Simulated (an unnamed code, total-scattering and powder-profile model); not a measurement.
**Cell from a noisy scan: Be2BiAs2**

Simulated profile: kinematic lines, pseudo-Voigt shape with a Gaussian part from the instrument and a Lorentzian part 0.9λ/(D cos θ) + 4ε tan θ from the sample; no absorption or asymmetry.

Set-up: Mo Kα1+Kα2 X-rays, λ = 0.709319 Å (Kα1); 2° to 40° in steps of 0.01°; instrument width H² = U tan²θ + V tan θ + W with U = 0.0253, V = -0.00404, W = 0.00574 deg²; strongest peak 10000 counts, Poisson noise, background 0.5 % of it at low angle. The phase is pure Be2BiAs2. A made-up structure: cell and coordinates come from a PBEsol relaxation of a made-up starting structure. Peaks picked from the smoothed scan:

| 2θ (°) | height | FWHM (°) |
| --- | --- | --- |
| 6.113 | 44.1 | 0.108 |
| 11.675 | 18.0 | 0.135 |
| 12.236 | 2.4 | 0.120 |
| 14.538 | 100.0 | 0.152 |
| 15.957 | 38.8 | 0.160 |
| 17.098 | 17.7 | 0.170 |
| 18.379 | 9.3 | 0.169 |
| 19.034 | 21.7 | 0.180 |
| 20.138 | 1.3 | 0.110 |
| 22.632 | 15.8 | 0.104 |
| 22.767 | 8.1 | 0.041 |
| 23.468 | 5.5 | 0.102 |
| 23.606 | 2.9 | 0.049 |
| 24.427 | 18.7 | 0.109 |
| 24.584 | 13.4 | 0.065 |
| 25.532 | 4.1 | 0.101 |
| 25.703 | 2.3 | 0.077 |
| 27.004 | 31.0 | 0.106 |
| 27.167 | 15.5 | 0.069 |
| 29.314 | 9.3 | 0.056 |
| 29.453 | 11.3 | 0.103 |
| 29.733 | 11.9 | 0.133 |
| 30.000 | 7.3 | 0.140 |
| 30.192 | 3.1 | 0.066 |
| 32.229 | 5.1 | 0.100 |
| 32.417 | 2.4 | 0.082 |
| 32.836 | 1.8 | 0.104 |
| 33.027 | 1.0 | 0.075 |
| 33.664 | 6.0 | 0.108 |
| 33.874 | 2.9 | 0.090 |
| 34.376 | 0.8 | 0.096 |
| 34.589 | 0.9 | 0.112 |
| 35.525 | 5.8 | 0.100 |
| 35.739 | 3.1 | 0.088 |
| 35.972 | 5.6 | 0.081 |
| 36.163 | 7.4 | 0.130 |
| 36.376 | 3.0 | 0.072 |
| 36.705 | 3.2 | 0.097 |
| 36.936 | 1.8 | 0.079 |
| 37.338 | 3.7 | 0.099 |
| 37.697 | 2.6 | 0.168 |
| 37.911 | 6.2 | 0.103 |
| 38.145 | 2.5 | 0.089 |

Picked widths are read at half the prominence, so those of peaks with close neighbours or at the end of the range are artefacts. Some picked peaks are Kα2 partners.

**Task.** Index the well-separated peaks and refine the cell.

On tetragonal axes (1/d² = (h² + k²)/a² + l²/c²) the peaks free of neighbours at other d are 6.113° = 002, 11.675° = 101, 12.236° = 004, 14.538° = 103, 15.957° = 110, 17.098° = 112, 18.379° = 006, 19.034° = 105, 22.632° = 200, 23.468° = 202, 27.004° = 213, 32.229° = 220, 32.836° = 222, 36.705° = 312. Least squares on the picked positions gives a = 3.6141 Å, c = 13.3209 Å, r.m.s. 0.0045° in 2θ. The other picked peaks are weak, overlap or lie at the end of the range, and are left out of the fit. Where Kα1 and Kα2 aren't resolved the maximum lies above the Kα1 position, which biases the cell low.

The simulation used a = 3.6145 Å, c = 13.3251 Å in I4/mmm, with crystallites of 100 nm; 37 lines above 0.2 % of the strongest lie in the range and 43 maxima were picked. The fitted edges miss the true ones by up to 0.0042 Å.

All indices obey h+k+l=2n, so the lattice is body-centred (I). The space group sets no further condition on zones or rows. Absences alone leave I4, I-4, I4/m, I422, I4mm, I-4m2, I-42m and I4/mmm; intensities must choose among them.

Measured cost: 80 s on 4 threads of Arm Neoverse N1, shared host (unnamed code, cell relaxation, PBEsol, Be2BiAs2, 5 atoms, k-mesh 9×9×9, cutoff 420 eV).

[A formula made up here can match a known compound.]
